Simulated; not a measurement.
**What BeGa2 (built on the sites of a database entry of SrGa2) distorts into**

Wanted: the energy along a soft mode of BeGa2 (built on the sites of a database entry of SrGa2) and the structure at the end.

Calculated with an electronic-structure code; DFT LDA, scalar-relativistic, plane waves, norm-conserving pseudopotentials.

The structure was built from a prototype and need not be the compound's stable phase.

## 1. The starting structure

Symmetry: P6/mmm, No. 191, hexagonal system. Conventional cell: a = 4.409 Å, b = 4.409 Å, c = 2.556 Å, α = 90.00°, β = 90.00°, γ = 120.00°. Be has 2 Be at 2.56 Å and 12 Ga at 2.85 Å nearest. Nearest to Ga lie 5 Ga at 2.55 to 2.56 Å and 6 Be at 2.85 Å. Farther neighbours are not listed.

## 2. Response at finite wavevector

The cell comes from relaxations at this level that are not shown. Stability and thermal properties need the whole zone. Linear response on a 2×2×2 q mesh gives force constants as far as a supercell of that size would.

File input.yaml:

```yaml
crystal:
  lattice:
    - [4.4085804018, -3.75e-06, 0.0]
    - [-2.2042869533, 3.8179444975, 0.0]
    - [0.0, 0.0, 2.5559013397]
  atoms:
    - { symbol: Be, position: [0.0, 0.0, 0.0] }
    - { symbol: Ga, position: [0.3333333333, 0.6666666667, 0.5] }
    - { symbol: Ga, position: [0.6666666667, 0.3333333333, 0.5] }
kpoints:
  mp_grid: { grid: [12, 12, 16] }
hamiltonian:
  xc: lda
  pseudopotentials: { kind: nc }
scf:
  occupations: { method: methfessel_paxton, width: 0.2 }
output:
  eigenvalues: true
phonons:
  method: dfpt
  qmesh: [2, 2, 2]
  temperatures: { t_max: 1000, t_step: 50 }
  qpath:
    path:
      - [[0.0, 0.0, 0.0], [0.5, 0.0, 0.0], [0.33333333, 0.33333333, 0.0], [0.0, 0.0, 0.0], [0.0, 0.0, 0.5], [0.5, 0.0, 0.5], [0.33333333, 0.33333333, 0.5], [0.0, 0.0, 0.5]]
      - [[0.5, 0.0, 0.5], [0.5, 0.0, 0.0]]
      - [[0.33333333, 0.33333333, 0.5], [0.33333333, 0.33333333, 0.0]]
    npoints: 10
```

Command:

```console
dft run input.yaml --threads 8 --pin off --max-ram 14336MiB --backend cpu --events-out ev --progress --plain --runs-dir out
```

The program printed:

```text
Warning: phonons: the dynamical matrix that this run interpolates holds no multipole term above the dipole-dipole one, and a site of this crystal is no centre of inversion, so its interpolated transverse optical and acoustic branches and sound speeds can stay off near Gamma, and the density of states and the thermodynamics with them. What a run solves at a wave vector of phonons.qpoints, Gamma apart, where the deck admits one, is free of this, and under fd what a larger phonons.supercell samples
Engine: dft, aarch64-unknown-linux-gnu
Pseudopotentials: kind: nc
Pseudopotential: Be, nc, valence charge 4, recommended cutoff 1197.300995 eV (normal), Be.nc.paw (PseudoDojo's, or run here from an input of PseudoDojo's: the run reads no file of this project's for it)
Pseudopotential: Ga, nc, valence charge 13, recommended cutoff 1088.45545 eV (normal), Ga.nc.paw (PseudoDojo's, or run here from an input of PseudoDojo's: the run reads no file of this project's for it)
Functional definition: SPW92
  exchange = slater_x
  correlation = pw_c
Crystal: 3 atoms, lattice volume = 43.020 Å³
Basis set: ecut = 1197.300995 eV, 4011 PW (Γ), exchange–correlation on 100×100×60 points (8 copies of the dense FFT grid, shifted against one another)
Bands: 19, of which v1, the nominal top of the filled ones, is band 15 counted from 1 (14 counted from 0)
Symmetry: 24 space group operations
k-points: 171 of 2304
Non-local potential: Be, projectors of the file, l = 0: 2, l = 1: 2
Non-local potential: Ga, projectors of the file, l = 0: 2, l = 1: 2, l = 2: 2
Initial density: superposition of atomic densities (chi_scale 0.1, normalization cell, long waves kept (reshape's long-wave potential 0.00 eV rms))
Initial wavefunctions: pseudopotential atomic-orbital guess
Functional: x = slater, c = lda
SCF iter   1: F=—  HF=-4531.214599 eV  |F-HF|=—  |Δ(HF+E_count)|=         —  Δρ=3.30e-2  dr2=4.00e-1  ethr=3.10e-3  ⟨swp⟩=5.8  Hψ=15821  notcnv=0
preconditioner: auto → none  [metal: Δε(μ)=0.027 eV  Ē_g=14.952 eV  σ=0.200 eV  W_gap=0.12  n_scr=8 (ndim 8)  ℏωp=30.0 eV  f_vac=0.000  D(μ)=0.82/eV (n_scr^D=6)  sad-step TF]
SCF iter   2: F=—  HF=-4531.091993 eV  |F-HF|=—  |Δ(HF+E_count)|=   1.23e-1  S|Δr|=    0.00e0  Δρ=1.69e-2  dr2=1.14e-1  ethr=1.33e-3  ⟨swp⟩=1.1  Hψ=4627  notcnv=0
SCF iter   3: F=—  HF=-4531.054604 eV  |F-HF|=—  |Δ(HF+E_count)|=   3.74e-2  S|Δr|=    0.00e0  Δρ=2.90e-3  dr2=1.47e-3  ethr=3.80e-4  ⟨swp⟩=2.1  Hψ=5608  notcnv=0  defer=6
SCF iter   4: F=—  HF=-4531.054561 eV  |F-HF|=—  |Δ(HF+E_count)|=   4.31e-5  S|Δr|=    0.00e0  Δρ=8.45e-4  dr2=9.25e-4  ethr=4.91e-6  ⟨swp⟩=2.5  Hψ=5771  notcnv=0  defer=4
SCF iter   5: F=—  HF=-4531.054250 eV  |F-HF|=—  |Δ(HF+E_count)|=   3.11e-4  S|Δr|=    0.00e0  Δρ=2.58e-4  dr2=9.72e-6  ethr=3.08e-6  ⟨swp⟩=2.0  Hψ=3814  notcnv=0  defer=5
SCF iter   6: F=—  HF=-4531.054262 eV  |F-HF|=—  |Δ(HF+E_count)|=   1.19e-5  S|Δr|=    0.00e0  Δρ=5.49e-5  dr2=3.72e-7  ethr=3.24e-8  ⟨swp⟩=2.1  Hψ=5297  notcnv=0  defer=5
SCF iter   7: F=—  HF=-4531.054197 eV  |F-HF|=—  |Δ(HF+E_count)|=   6.45e-5  S|Δr|=    0.00e0  Δρ=7.10e-6  dr2=5.27e-9  ethr=1.24e-9  ⟨swp⟩=2.0  Hψ=5402  notcnv=0  defer=9
SCF iter   8: F=—  HF=-4531.054197 eV  |F-HF|=—  |Δ(HF+E_count)|=   2.32e-9  S|Δr|=    0.00e0  Δρ=4.91e-7  dr2=4.43e-11  ethr=1.76e-11  ⟨swp⟩=2.0  Hψ=5259  notcnv=0  defer=9
SCF iter   9: F=-4531.054197 eV  HF=-4531.054197 eV  |F-HF|=1.82e-12  |Δ(HF+E_count)|=  2.36e-11  S|Δr|=    0.00e0  Δρ=3.55e-8  dr2=2.22e-13  ethr=1.00e-12  ⟨swp⟩=6.7  Hψ=17120  notcnv=0
SCF 1 converged in 9 iterations: F = -4531.054197 eV  dr2 = 2.22e-13
Initial density: read from a saved state, or passed on in memory by an earlier SCF of this step, an earlier step, the calling program or the single point that the run made first
iter 1 solved again at ethr=7.86e-8 eV; its pass at ethr=3.10e-3 eV (dr2=2.36e-5 eV) is discarded
SCF iter   1: F=—  HF=-4531.054257 eV  |F-HF|=—  |Δ(HF+E_count)|=         —  Δρ=4.24e-7  dr2=1.74e-11  ethr=7.86e-8  ⟨swp⟩=3.0  Hψ=25779  notcnv=0
eigensolver tolerance schedule: the retry pair's looser diagonalisation over-reported the residual by 1353539.96 of it (diagonalisation noise at an unbounded share of the residual, at the tolerance the schedule requests for it); recorded, not acted on — ethr = c·dr2/N_el stays at c = 1.0e-1
preconditioner: auto → none  [metal: Δε(μ)=0.055 eV  Ē_g=15.640 eV  σ=0.200 eV  W_gap=0.23  n_scr=8 (ndim 8)  ℏωp=30.0 eV  f_vac=0.000  D(μ)=0.79/eV (n_scr^D=6)]
SCF iter   2: F=—  HF=-4531.054197 eV  |F-HF|=—  |Δ(HF+E_count)|=   5.90e-5  S|Δr|=    0.00e0  Δρ=2.76e-7  dr2=1.31e-11  ethr=1.00e-12  ⟨swp⟩=3.2  Hψ=8511  notcnv=0
SCF iter   3: F=-4531.054197 eV  HF=-4531.054197 eV  |F-HF|=4.55e-12  |Δ(HF+E_count)|=  5.46e-12  S|Δr|=    0.00e0  Δρ=1.63e-7  dr2=3.96e-12  ethr=1.00e-12  ⟨swp⟩=2.8  Hψ=8081  notcnv=0
SCF 2 converged in 3 iterations: F = -4531.054197 eV  dr2 = 3.96e-12
phonons: the bands overlap, so this run is a metal and interpolates without the dipole-dipole term. If the crystal is really an insulator or semiconductor, its LO-TO splitting is missing
NSCF: frozen V_eff on 171 k-points
WARN: eigensolver did not converge in 13 slots of this pass, the one above among them; of largest residual over every band (k=155): 1 band(s) unlocked (lowest unlocked band 18, counted from 0; max residual 2.81e-4 eV among the unlocked bands, 2.81e-4 eV over every band); of lowest unlocked band (k=57): band 18
NSCF: frozen V_eff on 666 k-points
DFPT response loops at q = (0, 0, 0) (fractional): preconditioner auto → Kerker (q_TF=auto, 2.569 Å⁻¹) (partly filled bands, converged f_vac=0.000); β = 1.00, the filter's whole step (`scf.mixing.beta` (0.50) is not read by the response loops under this deck's `scf.mixing.preconditioner`; to damp them name `kerker` or `kerker_dos`, under which they read `scf.mixing.beta`, and type it under 1.00, their step now; both keys bind the ground state too); Broyden in place of MSR1
NSCF: frozen V_eff on 1332 k-points
DFPT response loops at q = (0, 0, -0.5) (fractional): mixed as the last ones told, above
NSCF: frozen V_eff on 1332 k-points
DFPT response loops at q = (0, -0.5, 0) (fractional): mixed as the last ones told, above
NSCF: frozen V_eff on 1332 k-points
DFPT response loops at q = (0, -0.5, -0.5) (fractional): mixed as the last ones told, above
SCF converged after 9 iterations
Stability not checked: this state was not tested for a lower state beside it, because cold or Methfessel-Paxton smearing, or corrected tetrahedra, fill the levels in a way that the test cannot read (fill_not_monotonic; see scf.lower_state_search)
Free energy (F): -4531.054197 eV
Harris-Foulkes:  -4531.054197 eV  (|F-HF|=1.82e-12)
Internal energy: -4531.055121 eV  (E = F + TS)
E sigma→0 (E₀):  -4531.054428 eV
Entropy (-TS):   0.000924 eV (0.308 meV/atom)
Fermi energy:    11.370572 eV
--- Per-component energies (eV) ---
  E_band       = -201.362079
  E_kinetic    = 3631.673928
  E_local      = -3123.377178  (includes V_loc(G=0)·N_el)
  E_nonlocal   = -2291.037949
  E_hartree    = 1197.153050
  E_xc         = -1182.715917
  E_vxc        = -812.926950  (∫ρ·V_xc dr)
  E_ewald      = -2762.751055
  E_smearing   = 0.000924  (= −TS)
  E_closure    = 0.000000  (closes the sum)
  Σ components = -4531.054197   (vs F -4531.054197, Δ=0.00e0)
--- Band table (eV; the first three rows and the last of 171) ---
  k-point 0: bands = [... 11 lower, -0.7007, 8.8008, 9.4172, 9.4172, 10.0302, 10.0302, 11.4175, 19.6602]
  k-point 1: bands = [... 11 lower, -0.6132, 8.8748, 9.5150, 9.5150, 10.1178, 10.1178, 11.4605, 18.6610]
  k-point 2: bands = [... 11 lower, -0.3485, 9.0988, 9.8053, 9.8053, 10.3798, 10.3798, 11.5856, 16.7018]
  k-point 170: bands = [... 11 lower, 7.7348, 7.7348, 8.1228, 8.4173, 8.4173, 11.6385, 16.3155, 17.2572]
--- Phonons (Γ-DFPT): 4 representative perturbations + reference (Σ response iterations 12) ---
  ASR residual: 3.541e-5 → 0.000e0 eV/Å²; symmetrization residual: 5.428e-6 eV/Å²
  ASR residual per site (eV/Å²): 1.63e-5 3.54e-5 3.54e-5
  Γ frequencies (cm⁻¹): -58.65 -58.65 -42.99 0.00 0.00 0.00 20.16 192.71 192.71
--- Phonons (arbitrary-q DFPT): 4 irreducible q on the 2×2×2 mesh ---
  q = [0.0000, 0.0000, 0.0000] (star 1, of the zone-centre solve; hermiticity 2.27e-6, symmetrization 3.20e-7): -58.65 -58.65 -42.99 -0.00 -0.00 0.00 20.16 192.71 192.71
  q = [0.0000, 0.0000, -0.5000] (star 1, 4 solved perturbations in 1674 linear systems a pass and spin channel, the states on 666 of 2304 k-point pairs; hermiticity 1.92e-7, symmetrization 9.59e-8, the responses' own estimated error 1.5e-5 eV/Å²): -183.18 -183.18 -49.98 -49.98 119.06 155.05 155.05 197.10 235.33
  q = [0.0000, -0.5000, 0.0000] (star 3, 6 solved perturbations in 3438 linear systems a pass and spin channel, the states on 666 of 2304 k-point pairs; hermiticity 2.03e-7, symmetrization 1.77e-7, the responses' own estimated error 1.9e-5 eV/Å²): -153.44 -117.48 -67.54 -51.19 -35.17 -34.09 99.68 172.92 213.04
  q = [0.0000, -0.5000, -0.5000] (star 3, 6 solved perturbations in 3438 linear systems a pass and spin channel, the states on 666 of 2304 k-point pairs; hermiticity 1.29e-7, symmetrization 9.68e-8, the responses' own estimated error 1.6e-5 eV/Å²): -118.70 -71.74 27.61 83.48 134.56 182.95 185.86 216.16 232.66
  sum rule: each row above includes the acoustic sum rule's correction from the zone centre's row sums; it moved no ω² by more than (0.70 cm⁻¹)²
  mesh force constants: q→R imaginary residual 1.70e-17; ASR residual 3.541e-5 → 0.000e0 eV/Å²; symmetrization residual 7.105e-15 eV/Å²
  interpolated dispersion: 93 rows × 9 modes
  density of states and harmonic sums: on the 16×16×24 q-mesh, interpolated from the force constants of a 2×2×2 supercell (no non-analytic term)
  largest difference from the sums on the solved wave vectors: F 8.98e-2 eV, S 1.36e-4 and C_V 4.76e-5 eV/K
  zero-point energy: 0.048053 eV/cell   skipped modes (ω ≤ 0): 1480, of them read as no rigid motion or as one in doubt: 1477 (3.708e0 modes/cell left out, lowest -183.18 cm⁻¹)   left out of the sums: 4.12e-1 of the cell's modes: C_V's classical limit lies that fraction below 3 k_B per atom; for a crystal, a wire or a layer, F and S can be off by more, and a phonons.interpolated_qmesh denser along its periods is the remedy for the sampling
```

It took 5.4 min on 8 threads of Arm Neoverse V2, shared host; peak memory 4.6 GiB.

This step gave:

```
volume per atom                                         : 14.34 Å³
gap on the k-mesh                                       : 0 eV
sum-rule residual before enforcement                    : 3.54e-5 eV/Å²
lowest frequency on the path                            : -183.2 cm⁻¹
point group                                             : 6/mmm
highest frequency on the path or at a solved wavevector : 235.3 cm⁻¹
highest optical mode at the zone centre (no LO-TO term) : 192.7 cm⁻¹
lowest optical zone-centre mode                         : -58.65 cm⁻¹
lowest mode on the q mesh (acoustic modes at Γ apart)   : -183.2 cm⁻¹
```

Frequencies (cm⁻¹) solved at each irreducible wavevector; negative means imaginary. Frequencies by wavevector, by row:

```csv
q in reciprocal lattice units,star,mode 1,mode 2,mode 3,mode 4,mode 5,mode 6,mode 7,mode 8,mode 9
0 0 0,1,-58.6,-58.6,-43,0,0,0,20.2,192.7,192.7
0 0 -0.5,1,-183.2,-183.2,-50,-50,119.1,155.1,155.1,197.1,235.3
0 -0.5 0,3,-153.4,-117.5,-67.5,-51.2,-35.2,-34.1,99.7,172.9,213
0 -0.5 -0.5,3,-118.7,-71.7,27.6,83.5,134.6,182.9,185.9,216.2,232.7
```

Interpolated from a 2×2×2 q mesh, rough between the solved points. The phonon branches at the labelled points (cm⁻¹):

| point | branch 1 | branch 2 | branch 3 | branch 4 | branch 5 | branch 6 | branch 7 | branch 8 | branch 9 |
| --- | --- | --- | --- | --- | --- | --- | --- | --- | --- |
| Γ | -59 | -59 | -43 | 0 | 0 | 0 | 20 | 193 | 193 |
| halfway | -112 | -94 | -52 | -50 | -26 | -20 | 64 | 186 | 203 |
| M | -153 | -118 | -68 | -51 | -35 | -34 | 100 | 173 | 213 |
| halfway | -158 | -112 | -75 | -70 | -36 | -35 | 118 | 168 | 212 |
| K | -162 | -96 | -96 | -81 | -37 | -37 | 148 | 148 | 212 |
| halfway | -124 | -98 | -61 | -55 | -28 | -24 | 78 | 184 | 204 |
| Γ | -59 | -59 | -43 | 0 | 0 | 0 | 20 | 193 | 193 |
| halfway | -136 | -136 | -36 | -36 | 79 | 140 | 166 | 175 | 175 |
| A | -183 | -183 | -50 | -50 | 119 | 155 | 155 | 197 | 235 |
| halfway | -154 | -127 | -63 | 22 | 143 | 164 | 170 | 205 | 235 |
| L | -119 | -72 | 28 | 84 | 135 | 183 | 186 | 216 | 233 |
| halfway | -101 | -73 | -5 | 97 | 135 | 167 | 198 | 219 | 231 |
| H | -74 | -57 | -57 | 122 | 122 | 160 | 204 | 225 | 225 |
| halfway | -143 | -113 | -66 | 43 | 151 | 154 | 180 | 208 | 234 |
| A | -183 | -183 | -50 | -50 | 119 | 155 | 155 | 197 | 235 |
| jump to L | -119 | -72 | 28 | 84 | 135 | 183 | 186 | 216 | 233 |
| halfway | -91 | -87 | -70 | 46 | 93 | 151 | 165 | 166 | 198 |
| M | -153 | -118 | -68 | -51 | -35 | -34 | 100 | 173 | 213 |
| jump to H | -74 | -57 | -57 | 122 | 122 | 160 | 204 | 225 | 225 |
| halfway | -84 | -84 | -77 | 45 | 136 | 136 | 160 | 160 | 202 |
| K | -162 | -96 | -96 | -81 | -37 | -37 | 148 | 148 | 212 |

The phonon branches as a text plot (rows in cm⁻¹):

```
    227 |                      *******************       *
    209 |   **********        *    ***** ******  **  ************
    192 |***         ******  * ****   ***  **  ******      *
    174 |   ****   **      ****    *****     *   *** ****
    157 |       ***          *******    *********  **    ** *
    139 |        **        **     ******* ** **      *     ******
    122 |       *  *       *    **       *     ****  *   *** *
    105 |     **          *   **        * *        *  ***     *
     87 |    *      *     * **        **   *     *****
     70 |   *        *     *         *      *         *        *
     52 |  *          *             *               * *     *
     35 | *              **           *
     17 |**            **          *   *               *
      0 |*            ***                    *         *        *
    -18 |****        *** **             *
    -35 | *********** * ** ***    *       *   *  *      *
    -52 |*******    *****     *****  *   *    *** *   ****
    -70 | *  ****  **  * *         ***********   *************
    -87 | **     *** **                 *   *       **      *****
   -105 |  **   ******    *            *   *      ** *          *
   -122 |   ****           *       * **     *    *    ***     *
   -140 |    *      *       *       *        *        *        *
   -157 |     ******         **   **         **        **       *
   -174 |                      ****           ***
         Γ    M  K      Γ       A     L  H     A|L     M|H      K
```

Symmetry leaves 4 wavevectors to solve. The lowest mode among them, the acoustic zeros apart, lies at q = (0, 0, -0.5) and is imaginary, 183.2i cm⁻¹, so the energy falls along it.

## 3. The mode frozen in, largest atomic shift 0 Å

The mode followed lies at q = (0, 0, -0.5) with frequency 183.2i cm⁻¹ and is 2-fold degenerate, the softest among the wavevectors solved. At small amplitude the distorted cell has space group no. 11 by a symmetry search on the positions. The undistorted cell that holds it gives the zero of energy on the same k mesh.

System of this step: BeGa2 (built on the sites of a database entry of SrGa2). The structure is hexagonal, space group P6/mmm (No. 191). Conventional cell: a = 4.409 Å, b = 4.409 Å, c = 2.556 Å, α = 90.00°, β = 90.00°, γ = 120.00°. Be has 2 Be at 2.56 Å and 12 Ga at 2.85 Å nearest. Nearest to Ga lie 5 Ga at 2.55 to 2.56 Å and 6 Be at 2.85 Å. Farther neighbours are not listed.

File input.yaml:

```yaml
crystal:
  lattice:
    - [2.2042869533, -3.8179444975, 0.0]
    - [-2.2042934485, -3.8179407476, 0.0]
    - [0.0, 0.0, -5.1118026794]
  atoms:
    - { symbol: Be, position: [0.0, 0.0, 0.0] }
    - { symbol: Be, position: [0.0, 0.0, 0.5] }
    - { symbol: Ga, position: [0.6666666667, 0.6666666667, 0.25] }
    - { symbol: Ga, position: [0.6666666667, 0.6666666667, 0.75] }
    - { symbol: Ga, position: [0.3333333333, 0.3333333333, 0.25] }
    - { symbol: Ga, position: [0.3333333333, 0.3333333333, 0.75] }
kpoints:
  mp_grid: { grid: [9, 9, 8] }
hamiltonian:
  xc: lda
  pseudopotentials: { kind: nc }
scf:
  occupations: { method: methfessel_paxton, width: 0.2 }
output:
  forces: true
  stress: true
  eigenvalues: true
```

The program printed:

```text
[...]
Crystal: 6 atoms, lattice volume = 86.040 Å³
Basis set: ecut = 1197.300995 eV, 8045 PW (Γ)
Bands: 36, of which v1, the nominal top of the filled ones, is band 30 counted from 1 (29 counted from 0)
Symmetry: 48 space group operations
[...]
k-points: 60 of 648
[...]
k-point 0: bands = [... 26 lower, 9.4149, 9.4149, 10.0316, 10.0316, 11.4203, 13.1548, 13.6102, 13.6688, ... 8 higher]
  k-point 1: bands = [... 26 lower, 9.5127, 9.5127, 10.1192, 10.1192, 11.4634, 12.5574, 13.3100, 13.3100, ... 8 higher]
  k-point 2: bands = [... 26 lower, 9.8030, 9.8030, 10.3812, 10.3812, 11.5885, 11.5975, 12.5325, 12.5325, ... 8 higher]
  k-point 59: bands = [... 26 lower, 5.7110, 5.7110, 14.1931, 14.1931, 14.1931, 14.1931, 14.7628, 14.7628, ... 8 higher]
[key lines of the parts left out:]
SCF converged after 8 iterations
Free energy (F): -9062.079865 eV
Fermi energy:    11.315169 eV
P = ⅓ Tr σ = -0.0076 GPa (-0.076 kbar)
```

Elapsed: 4.8 s, on 8 threads; peak memory 1.2 GiB.

This step gave:

```
pressure                         : -0.007650 GPa
energy from the undistorted cell : 0 meV/atom
```

The run ends at a pressure of -0.01 GPa.

## 4. The mode frozen in, largest atomic shift 0.45 Å

The atoms are moved along the unstable eigenvector, the largest shift by 0.45 Å, with the cell fixed.

Edit input.yaml of step 3 so:

```diff
@@ -6,4 +6,4 @@
   atoms:
-    - { symbol: Be, position: [0.0, 0.0, 0.0] }
-    - { symbol: Be, position: [0.0, 0.0, 0.5] }
+    - { symbol: Be, position: [-0.1147149826, 0.0807965519, 0.0] }
+    - { symbol: Be, position: [0.1147149826, -0.0807965519, 0.5] }
     - { symbol: Ga, position: [0.6666666667, 0.6666666667, 0.25] }
```

The program printed:

```text
[...]
Crystal: 6 atoms, lattice volume = 86.040 Å³
Basis set: ecut = 1197.300995 eV, 8045 PW (Γ)
Bands: 36, of which v1, the nominal top of the filled ones, is band 30 counted from 1 (29 counted from 0)
Symmetry: 4 space group operations
[...]
k-points: 205 of 648
[...]
k-point 0: bands = [... 26 lower, 8.9312, 9.0136, 10.2281, 10.4446, 11.3877, 12.9448, 13.4360, 13.5219, ... 2 higher]
  k-point 1: bands = [... 26 lower, 9.0244, 9.1044, 10.2979, 10.5234, 11.4213, 12.3664, 13.0964, 13.1781, ... 2 higher]
  k-point 2: bands = [... 26 lower, 9.2977, 9.3672, 10.4812, 10.7508, 11.3767, 11.5603, 12.3962, 12.4752, ... 2 higher]
  k-point 204: bands = [... 26 lower, 7.2273, 7.2273, 10.4465, 10.4465, 14.2003, 14.2003, 15.4271, 15.4271, ... 2 higher]
[key lines of the parts left out:]
SCF converged after 8 iterations
Free energy (F): -9062.178299 eV
Fermi energy:    11.249959 eV
P = ⅓ Tr σ = 1.2905 GPa (12.905 kbar)
```

Run time: 14 s. Hardware: 8 threads; peak memory 2 GiB; 1.8 min of CPU time.

Numbers from this step:

| Quantity | Value |
| --- | --- |
| pressure | 1.290 GPa |
| energy from the undistorted cell | -16.42 meV/atom |

The energy, extrapolated to zero smearing, is -16.42 meV/atom against the undistorted cell.

The run ends at a pressure of 1.29 GPa, with forces up to 0.30 eV/Å.

(Part 1 of 3 ends here.)

[Logs are printed without paths, hosts, clocks, repeated set-up lines and the standing remarks that a program may print on its own settings, such as how far it seeks lower states.]

[Hosts, paths, dates, database ids (printed as entryN), source tags and the programs' standing remarks are cut or masked in the printed files.]
